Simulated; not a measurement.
# What KCaF3 (model cell, started as cubic perovskite with Ca in the octahedra) distorts into

Which phase does KCaF3 (model cell, started as cubic perovskite with Ca in the octahedra) fall into along its unstable mode, and how much energy does it gain?

Program: an electronic-structure code. Level of theory: DFT LDA, scalar-relativistic, plane waves, PAW. Results are calculated unless marked as measured.

Report form: the programs' logs are mostly left out.

The structure was built from a prototype and need not be the compound's stable phase.

### Step 1. The starting structure

Symmetry: Pm-3m, No. 221, cubic system. Conventional cell: a = 4.321 Å, b = 4.321 Å, c = 4.321 Å, α = 90.00°, β = 90.00°, γ = 90.00°. Nearest to K lie 12 F at 3.06 Å. Nearest to Ca lie 6 F at 2.16 Å. Nearest to F lie 2 Ca at 2.16 Å and 4 K at 3.06 Å. Farther neighbours and most contacts between anions are not listed.

### Step 2. Phonons on a q mesh

The cell comes from relaxations at this level that are not shown. Stability and thermal properties need the whole zone. Linear response on a 4×4×4 q mesh gives force constants as far as a supercell of that size would, and the tensors from the zone-centre run are typed in so that the long-range dipole term is interpolated apart.

File input.yaml:

```yaml
crystal:
  lattice:
    - [4.3207109843, 0.0, 0.0]
    - [0.0, 4.3207109843, 0.0]
    - [0.0, 0.0, 4.3207109843]
  atoms:
    - { symbol: K, position: [0.0, 0.0, 0.0] }
    - { symbol: Ca, position: [0.5, 0.5, 0.5] }
    - { symbol: F, position: [0.5, 0.5, 0.0] }
    - { symbol: F, position: [0.5, 0.0, 0.5] }
    - { symbol: F, position: [0.0, 0.5, 0.5] }
kpoints:
  mp_grid: { grid: [8, 8, 8] }
hamiltonian:
  xc: lda
scf:
  occupations: { method: fixed }
output:
  eigenvalues: true
phonons:
  method: dfpt
  qmesh: [4, 4, 4]
  temperatures: { t_max: 1000, t_step: 50 }
  qpath:
    path:
      - [[0.0, 0.0, 0.0], [0.0, 0.5, 0.0], [0.5, 0.5, 0.0], [0.0, 0.0, 0.0], [0.5, 0.5, 0.5], [0.0, 0.5, 0.0]]
      - [[0.5, 0.5, 0.5], [0.5, 0.5, 0.0]]
    npoints: 10
  non_analytic_term:
    high_frequency_dielectric_tensor: [[2.1384, 0.0, 0.0], [0.0, 2.1384, 0.0], [0.0, 0.0, 2.1384]]
    born_effective_charges:
      - { species: K, tensor: [[1.1867, 0.0, 0.0], [0.0, 1.1867, 0.0], [0.0, 0.0, 1.1867]] }
      - { species: Ca, tensor: [[2.343, 0.0, 0.0], [0.0, 2.343, 0.0], [0.0, 0.0, 2.343]] }
      - { species: F, tensor: [[-0.9112, 0.0, 0.0], [0.0, -0.9112, 0.0], [0.0, 0.0, -1.7073]] }
      - { species: F, tensor: [[-0.9112, 0.0, 0.0], [0.0, -1.7073, 0.0], [0.0, 0.0, -0.9112]] }
      - { species: F, tensor: [[-1.7073, 0.0, 0.0], [0.0, -0.9112, 0.0], [0.0, 0.0, -0.9112]] }
    source: "zone-centre run at this cell"
```

Command:

```
$ dft run input.yaml --threads 4 --pin off --max-ram 14336MiB --backend cpu --events-out ev --progress --plain --runs-dir out
```

Wall time 12 min (4 threads of Arm Neoverse V1, shared host); peak memory 2.4 GiB.

This step gave:

| Quantity | Value |
| --- | --- |
| gap on the k-mesh | 6.311 eV |
| volume per atom | 16.13 Å³ |
| sum-rule residual before enforcement | 1.29e-5 eV/Å² |
| lowest frequency on the path | -112.6 cm⁻¹ |
| point group | m-3m |
| highest frequency on the path or at a solved wavevector | 555.6 cm⁻¹ |
| highest optical mode at the zone centre (no LO-TO term) | 471.5 cm⁻¹ |
| lowest optical zone-centre mode | -65.61 cm⁻¹ |
| lowest mode on the q mesh (acoustic modes at Γ apart) | -112.6 cm⁻¹ |

Frequencies (cm⁻¹) solved at each irreducible wavevector; negative means imaginary. Frequencies by wavevector, by row:

```tsv
q in reciprocal lattice units	star	mode 1	mode 2	mode 3	mode 4	mode 13	mode 14	mode 15
0 0 0	1	-65.6	-65.6	-65.6	-14.9	471.5	471.5	471.5
0 0 0.25	6	-59.3	-59.3	-18.7	-18.7	471.3	471.3	532.5
0 0 -0.5	3	-50.1	-50.1	-28.2	-28.2	471.1	471.1	487.6
0 0.25 0.25	12	-78.2	-59.8	-49.9	25.1	457.2	471.1	536.1
0 0.25 -0.5	12	-88.4	-55.4	-45.5	-33.3	444.5	471	513.9
0 -0.5 -0.5	3	-111.3	-71.2	-71.2	30	428.1	470.8	507.9
0.25 0.25 0.25	8	-79.5	-72.2	-72.2	-30.7	456.9	456.9	541.1
0.25 0.25 -0.5	12	-92.1	-83	-66.5	-47.4	440.1	456.7	528
0.25 -0.5 -0.5	6	-112	-88	-88	-39.7	427.9	449.2	524.2
-0.5 -0.5 -0.5	1	-112.6	-112.6	-112.6	-49.1	427.8	427.8	523.1
```

Interpolated from a 4×4×4 q mesh, with the LO-TO term (at Γ the limit along the path; where Γ stands inside the path, tables give the limit on arrival). The phonon branches at the labelled points (cm⁻¹):

```tsv
point	branch 1	branch 2	branch 3	branch 4	branch 12	branch 13	branch 14	branch 15
Γ	-66	-66	-15	-15	212	472	472	556
halfway	-59	-59	-19	-19	275	471	471	532
X	-50	-50	-28	-28	366	471	471	488
halfway	-88	-55	-46	-33	353	444	471	514
M	-111	-71	-71	30	340	428	471	508
halfway	-78	-60	-50	25	271	457	471	536
Γ	-66	-66	-15	-15	212	472	472	556
halfway	-80	-72	-72	-31	268	457	457	541
R	-113	-113	-113	-49	326	428	428	523
halfway	-92	-83	-66	-47	343	440	457	528
X	-50	-50	-28	-28	366	471	471	488
jump to R	-113	-113	-113	-49	326	428	428	523
halfway	-112	-88	-88	-40	333	428	449	524
M	-111	-71	-71	30	340	428	471	508
```

Symmetry leaves 10 wavevectors to solve. The lowest mode among them, the acoustic zeros apart, lies at q = (-0.5, -0.5, -0.5) and is imaginary, 112.6i cm⁻¹, so the energy falls along it.

### Step 3. The mode frozen in, largest atomic shift 0 Å

The mode followed lies at q = (-0.5, -0.5, -0.5) with frequency 112.6i cm⁻¹ and is 3-fold degenerate, the softest among the wavevectors solved. At small amplitude the distorted cell has space group no. 140 by a symmetry search on the positions. The undistorted cell that holds it gives the zero of energy on the same k mesh.

System of this step: KCaF3 (model cell, started as cubic perovskite with Ca in the octahedra). It takes space group Pm-3m (No. 221, cubic). Conventional cell: a = 4.321 Å, b = 4.321 Å, c = 4.321 Å, α = 90.00°, β = 90.00°, γ = 90.00°. K has 12 F at 3.06 Å nearest. Ca has 6 F at 2.16 Å nearest. Nearest to F lie 2 Ca at 2.16 Å and 4 K at 3.06 Å. Farther neighbours and most contacts between anions are not listed.

File input.yaml:

```yaml
crystal:
  lattice:
    - [4.3207109843, 4.3207109843, 0.0]
    - [4.3207109843, 0.0, 4.3207109843]
    - [4.3207109843, 0.0, -4.3207109843]
  atoms:
    - { symbol: K, position: [0.0, 0.0, 0.0] }
    - { symbol: K, position: [0.0, 0.5, 0.5] }
    - { symbol: Ca, position: [0.5, 0.25, 0.75] }
    - { symbol: Ca, position: [0.5, 0.75, 0.25] }
    - { symbol: F, position: [0.5, 0.5, 0.5] }
    - { symbol: F, position: [0.5, 0.0, 0.0] }
    - { symbol: F, position: [0.0, 0.0, 0.5] }
    - { symbol: F, position: [0.0, 0.5, 0.0] }
    - { symbol: F, position: [0.5, 0.0, 0.5] }
    - { symbol: F, position: [0.5, 0.5, 0.0] }
kpoints:
  mp_grid: { grid: [6, 6, 6] }
hamiltonian:
  xc: lda
scf:
  occupations: { method: gaussian, width: 0.02 }
output:
  forces: true
  stress: true
  eigenvalues: true
```

The job ended after 3.1 s (4 threads; peak memory 0.51 GiB).

This step gave:

| Quantity | Value |
| --- | --- |
| pressure | -0.006801 GPa |
| energy from the undistorted cell | 0 meV/atom |

At this level the gap is 6.31 eV on the k-mesh of the self-consistent run, which can miss the band edges.

### Step 4. The mode frozen in, largest atomic shift 0.6 Å

The atoms are moved along the unstable eigenvector, the largest shift by 0.6 Å, with the cell fixed.

Changes to input.yaml since step 3:

```diff
@@ -10,8 +10,8 @@
     - { symbol: Ca, position: [0.5, 0.75, 0.25] }
-    - { symbol: F, position: [0.5, 0.5, 0.5] }
-    - { symbol: F, position: [0.5, 0.0, 0.0] }
+    - { symbol: F, position: [0.5, 0.5694330172, 0.5694330172] }
+    - { symbol: F, position: [0.5, -0.0694330172, -0.0694330172] }
     - { symbol: F, position: [0.0, 0.0, 0.5] }
     - { symbol: F, position: [0.0, 0.5, 0.0] }
-    - { symbol: F, position: [0.5, 0.0, 0.5] }
-    - { symbol: F, position: [0.5, 0.5, 0.0] }
+    - { symbol: F, position: [0.5, 0.0694330172, 0.4305669828] }
+    - { symbol: F, position: [0.5, 0.4305669828, 0.0694330172] }
 kpoints:
```

Wall time 4 s (4 threads); peak memory 0.56 GiB.

This step gave:

```yaml
pressure: -2.140 GPa
gap_on_the_k_mesh: 6.486 eV
energy_from_the_undistorted_cell: -24.59 meV/atom
```

The energy, extrapolated to zero smearing, is -24.59 meV/atom against the undistorted cell.

The run ends at a pressure of -2.14 GPa, with forces up to 0.091 eV/Å.

### Step 5. Energy along the mode, all amplitudes (two of the runs are shown above)

An imaginary frequency means negative curvature, so the energy should fall and then rise again as anharmonic terms take over.

This step gave:

| Quantity | Value |
| --- | --- |
| depth at the lowest point sampled | 24.59 meV/atom |
| largest atomic shift at that point | 0.6 Å |

Energy from the parent against largest atomic shift:

```tsv
largest atomic shift (Å)	energy from the parent (meV/atom)
0.000	0
0.040	-0.283
0.080	-1.12
0.140	-3.35
0.220	-7.80
0.320	-14.7
0.450	-22.9
0.600	-24.6
```

Displacement at unit largest shift by atom:

```tsv
atom	x (Å)	y (Å)	z (Å)	size
K1	0.00	0.00	0.00	0.00
K2	0.00	0.00	0.00	0.00
Ca3	0.00	0.00	0.00	0.00
Ca4	0.00	0.00	0.00	0.00
F5	1.00	0.00	0.00	1.00
F6	-1.00	0.00	0.00	1.00
F7	0.00	0.00	0.00	0.00
F8	0.00	0.00	0.00	0.00
F9	0.00	0.00	1.00	1.00
F10	0.00	0.00	-1.00	1.00
```

The lowest of the steps tried is the last one, at 0.6 Å, 24.6 meV/atom below the parent; the bottom of the well need not coincide with a step.

### Step 6. Relaxing from the distorted cell

Starting from the lowest point found, all atoms and the cell are let go, so that strain and other modes of the same symmetry can join in.

Changes to input.yaml since step 4:

```diff
@@ -21,3 +21,3 @@
 scf:
-  occupations: { method: gaussian, width: 0.02 }
+  occupations: { method: fixed }
 output:
@@ -26 +26,6 @@
   eigenvalues: true
+relax:
+  adjacent_minimum: "off"
+  f_tol: 0.002
+  max_steps: 120
+  cell: { stress_tol: 0.03 }
```

It took 31 s on 4 threads; peak memory 0.59 GiB; 2 min of CPU time.

The steps of the relaxation:

```tsv
step	energy less that of the first step (eV)	largest force component (eV/Å)	pressure (GPa)	volume (Å³)
1	0.0000	0.0909	-2.14	161.32
2	-0.0962	0.0390	-0.01	155.39
3	-0.1062	0.0040	0.11	154.81
4	-0.1052	0.0018	-0.01	155.08
5	-0.1052	0.0004	0.00	155.08
6*	-0.0880	0.0004	-0.23	155.08
7	-0.0914	0.0001	0.00	154.41
8*	-0.0887	0.0001	-0.02	154.41
```

Relaxation steps marked * repeat the geometry before them on a plane-wave basis chosen anew for their cell, so energy and pressure can jump there.

Forces are held to the 16 operations that the run works with; a distortion that breaks them can't arise in this run.

```tsv
conventional cell, symmetrised	before	after	change
a (Å)	6.110	5.946	-2.7 %
b (Å)	6.110	5.946	-2.7 %
c (Å)	8.641	8.735	+1.1 %
volume (Å³/atom)	16.13	15.44	-4.3 %
```

The atoms that moved most (Å, as changes of fractional coordinates times the final cell):

```tsv
atom	dx	dy	dz	length
F5	0.024	0.000	0.000	0.024
F6	-0.024	0.000	0.000	0.024
F10	0.000	0.000	-0.024	0.024
F9	0.000	0.000	0.024	0.024
```

Numbers from this step:

```
pressure          : -0.01536 GPa
gap on the k-mesh : 6.669 eV
volume per atom   : 15.44 Å³
```

The distorted start has space group I4/mcm; the relaxation ends in I4/mcm.

### Step 7. The new phase in its own primitive cell

The relaxed structure is symmetrised, reduced to its primitive cell and relaxed tightly, as its phonons need.

File input.yaml:

```yaml
crystal:
  lattice:
    - [-2.9729520733, 2.9729520733, 4.3676580425]
    - [2.9729520733, -2.9729520733, 4.3676580425]
    - [2.9729520733, 2.9729520733, -4.3676580425]
  atoms:
    - { symbol: K, position: [0.75, 0.25, 0.5] }
    - { symbol: K, position: [0.25, 0.75, 0.5] }
    - { symbol: Ca, position: [0.0, 0.0, 0.0] }
    - { symbol: Ca, position: [0.5, 0.5, 0.0] }
    - { symbol: F, position: [0.1777172389, 0.6777172389, 0.8554344778] }
    - { symbol: F, position: [0.8222827611, 0.3222827611, 0.1445655222] }
    - { symbol: F, position: [0.25, 0.25, 0.0] }
    - { symbol: F, position: [0.75, 0.75, 0.0] }
    - { symbol: F, position: [0.3222827611, 0.1777172389, 0.5] }
    - { symbol: F, position: [0.6777172389, 0.8222827611, 0.5] }
kpoints:
  mp_grid: { grid: [6, 6, 6] }
hamiltonian:
  xc: lda
scf:
  occupations: { method: fixed }
output:
  forces: true
  stress: true
  eigenvalues: true
relax:
  adjacent_minimum: "off"
  f_tol: 0.001
  max_steps: 60
  cell: { stress_tol: 0.01 }
```

Elapsed: 11 s, on 4 threads; peak memory 0.58 GiB.

Little changed from the start: no atom moved by 0.005 Å and no cell edge by 0.1 %.

This step gave:

```yaml
pressure: -0.002209 GPa
gap_on_the_k_mesh: 6.670 eV
direct_gap_on_mesh: 6.670 eV
```

The largest force component left is 0.051 meV/Å and the pressure is -0.002 GPa, within the tolerances set. The cell now holds 15.44 Å³/atom.

### Step 8. Modes of the new phase, k-mesh 6×6×6

A relaxed structure may still be a saddle point, so its zone-centre modes are computed. The response to a homogeneous field gives the Born charges and the dielectric tensor.

File input.yaml:

```yaml
crystal:
  lattice:
    - [-2.972585008, 2.972585008, 4.367682538]
    - [2.972585008, -2.972585008, 4.367682538]
    - [2.972585008, 2.972585008, -4.367682538]
  atoms:
    - { symbol: K, position: [0.75, 0.25, 0.5] }
    - { symbol: K, position: [0.25, 0.75, 0.5] }
    - { symbol: Ca, position: [0.0, 0.0, 0.0] }
    - { symbol: Ca, position: [0.5, 0.5, 0.0] }
    - { symbol: F, position: [0.1776821222, 0.6776821222, 0.8553642445] }
    - { symbol: F, position: [0.8223178778, 0.3223178778, 0.1446357555] }
    - { symbol: F, position: [0.25, 0.25, 0.0] }
    - { symbol: F, position: [0.75, 0.75, 0.0] }
    - { symbol: F, position: [0.3223178778, 0.1776821222, 0.5] }
    - { symbol: F, position: [0.6776821222, 0.8223178778, 0.5] }
kpoints:
  mp_grid: { grid: [6, 6, 6] }
hamiltonian:
  xc: lda
scf:
  occupations: { method: fixed }
output:
  eigenvalues: true
phonons:
  method: dfpt
  dielectric: true
  rigid_motions: translations
```

Elapsed: 6.7 min, on 4 threads; peak memory 3.3 GiB.

Numbers from this step:

* sum-rule residual before enforcement: 9.17e-5 eV/Å²
* miss of the charge sum rule: 5.42e-6 e
* point group: 4/mmm
* highest optical mode at the zone centre (no LO-TO term): 479.1 cm⁻¹
* lowest optical zone-centre mode: -64.56 cm⁻¹
* mean high-frequency dielectric constant: 2.177
* largest Born charge (third of the trace): 2.347 e
* top of the zone-centre spectrum with the field: 532.0 cm⁻¹

Without the LO-TO term. Patterns of degenerate modes are one choice out of their space. The modes at Γ (shares of kinetic energy by element, %) (negative means imaginary):

```tsv
mode	frequency (cm⁻¹)	symmetry	K %	Ca %	F %
1	-64.6	Eg	21	0	79
2	-64.6	Eg	21	0	79
3	0.0	acoustic	29	29	42
4	0.0	acoustic	29	29	42
5	0.0	acoustic	29	29	42
6	57.6	Eu	38	1	62
7	57.6	Eu	38	1	62
8	117.0	Eg	74	0	26
9	117.0	Eg	74	0	26
10	130.7	Eu	28	6	66
11	130.7	Eu	28	6	66
12	145.3	B2g	100	0	0
13	151.8	B1u	0	0	100
14	158.4	A2u	70	7	23
15	179.4	Eu	5	43	52
16	179.4	Eu	5	43	52
17	182.3	A1g	0	0	100
18	192.6	A2u	1	36	63
19	199.0	Eg	5	0	95
20	199.0	Eg	5	0	95
21	243.8	B2g	0	0	100
22	312.0	A1u	0	100	0
23	314.2	Eu	0	92	8
24	314.2	Eu	0	92	8
25	375.7	B1g	0	0	100
26	388.1	A2g	0	0	100
27	416.1	Eu	0	29	71
28	416.1	Eu	0	29	71
29	438.5	A2u	0	28	72
30	479.1	A2g	0	0	100
```

Displacements in mode 2 (-64.6 cm⁻¹), the largest set to 1:
```
K1  -0.42  0.05  0.00
K2   0.42 -0.05  0.00
Ca3  0.00  0.00  0.00
Ca4  0.00  0.00  0.00
F5   0.00  0.00 -0.40
F6   0.00  0.00  0.40
F7  -1.00 -0.12  0.00
F8   1.00  0.12  0.00
F9   0.00  0.00  0.51
F10  0.00  0.00 -0.51
```

Displacements in mode 27 (416.1 cm⁻¹), the largest set to 1:
```
K1  -0.01  0.00  0.00
K2  -0.01  0.00  0.00
Ca3  0.79  0.18  0.00
Ca4  0.78 -0.22  0.00
F5  -0.89  1.00  0.00
F6  -0.89  1.00  0.00
F7   0.09  0.00  0.00
F8   0.09  0.00  0.00
F9  -0.85 -0.96  0.00
F10 -0.85 -0.96  0.00
```

Optical modes at the zone centre, without and with the macroscopic field of the longitudinal modes; each column is sorted by frequency, so a row need not hold one and the same mode. Modes with and without the field, by row:

```tsv
rank among optical modes	no field (cm⁻¹)	q along (1, 0, 0) (cm⁻¹)	q along (0, 0, 1) (cm⁻¹)
1	-64.6	-64.6	-64.6
2	-64.6	-64.6	-64.6
3	57.6	57.6	57.6
4	57.6	99.3	57.6
5	117	117	117
6	117	117	117
7	130.7	130.7	130.7
8	130.7	144.1	130.7
9	145.3	145.3	145.3
10	151.8	151.8	151.8
11	158.4	158.4	172.6
12	179.4	179.4	179.4
13	179.4	182.3	179.4
14	182.3	192.6	182.3
15	192.6	199	199
16	199	199	199
17	199	217.9	243.8
18	243.8	243.8	255.4
19	312	312	312
20	314.2	314.2	314.2
21	314.2	321.2	314.2
22	375.7	375.7	375.7
23	388.1	388.1	388.1
24	416.1	416.1	416.1
25	416.1	438.5	416.1
26	438.5	479.1	479.1
27	479.1	510	532
```

Born charge (rows field, columns displacement) (e), principal values of the symmetric part by kind of site:

```tsv
atom	atoms with these values	low	middle	high	mean
K1	2	1.12	1.12	1.28	1.18
Ca3	2	2.34	2.35	2.35	2.35
F5	4	-1.60	-0.97	-0.95	-1.17
F7	2	-1.68	-0.92	-0.92	-1.17
```

In full for Ca3:

```
 2.35  0.06  0.00
-0.06  2.35  0.00
 0.00  0.00  2.34
```

High-frequency dielectric tensor:

```
2.17 0.00 0.00
0.00 2.17 0.00
0.00 0.00 2.20
```

Transverse modes; imaginary modes are left out. Infrared lines, with heights relative to the strongest:

```tsv
position (cm⁻¹)	label	relative intensity
58	Eu	29
117	Eg	0.0
131	Eu	9.3
145	B2g	0.0
152	B1u	0.0
158	A2u	18
179	Eu	23
182	A1g	0.0
193	A2u	20
199	Eg	0.0
244	B2g	0.0
312	A1u	0.0
314	Eu	10
376	B1g	0.0
388	A2g	0.0
416	Eu	100
438	A2u	54
479	A2g	0.0
```

Before it was imposed, the acoustic sum rule was missed by 9.2e-5 eV/Å² and the charge sum rule by 5.4e-6 e. Small misses are needed for a sound result but don't prove that mesh and cutoff are converged. The lowest optical mode is imaginary, 64.6i cm⁻¹, so the energy falls along it.

### Step 9. Results

| Quantity | Value |
| --- | --- |
| unstable mode of the parent | q = (-0.5, -0.5, -0.5), 113i cm⁻¹ |
| depth at the lowest point sampled | 24.6 meV/atom |
| largest atomic shift at that point | 0.6 Å |
| space group reached (within 0.01 Å) | I4/mcm |
| energy gained over the parent (first relaxation, on the mesh of the frozen mode) | 33.5 meV/atom |
| volume per atom, phase reached | 15.4 Å³ |
| gap on the k-mesh, phase reached | 6.67 eV |
| lowest optical zone-centre mode, phase reached | -64.6 cm⁻¹ |
| highest optical mode at the zone centre (no LO-TO term), phase reached | 479 cm⁻¹ |

What this shows: Along this mode the structure falls into I4/mcm, 33.5 meV/atom below the parent. At the parent's cell the well is 24.59 meV/atom deep on the steps tried, with its lowest point at a shift of 0.6 Å. That is the last step tried, so the steps alone don't bracket the bottom of the well. Relaxing atoms and cell changes the gain by +8.87 meV/atom against the lowest step (energies at zero smearing). The new phase still has an imaginary mode at the zone centre of its cell, so it is a saddle point on the way to a lower structure. Of the 5 patterns followed to their end from this parent, this one ends 3.55 meV/atom above the lowest, Imma. Another end point lies within 1 meV/atom; how such a difference moves with mesh and cutoff was not tested. Each path keeps the symmetry of its pattern, so a lower phase may lie along a pattern not tried. The starting cell was built on a prototype and not taken from a measurement, so the phase need not exist.

[Logs are printed without paths, hosts, clocks, repeated set-up lines and the standing remarks that a program may print on its own settings, such as how far it seeks lower states.]

[Hosts, paths, dates, database ids (printed as entryN), source tags and the programs' standing remarks are cut or masked in the printed files.]
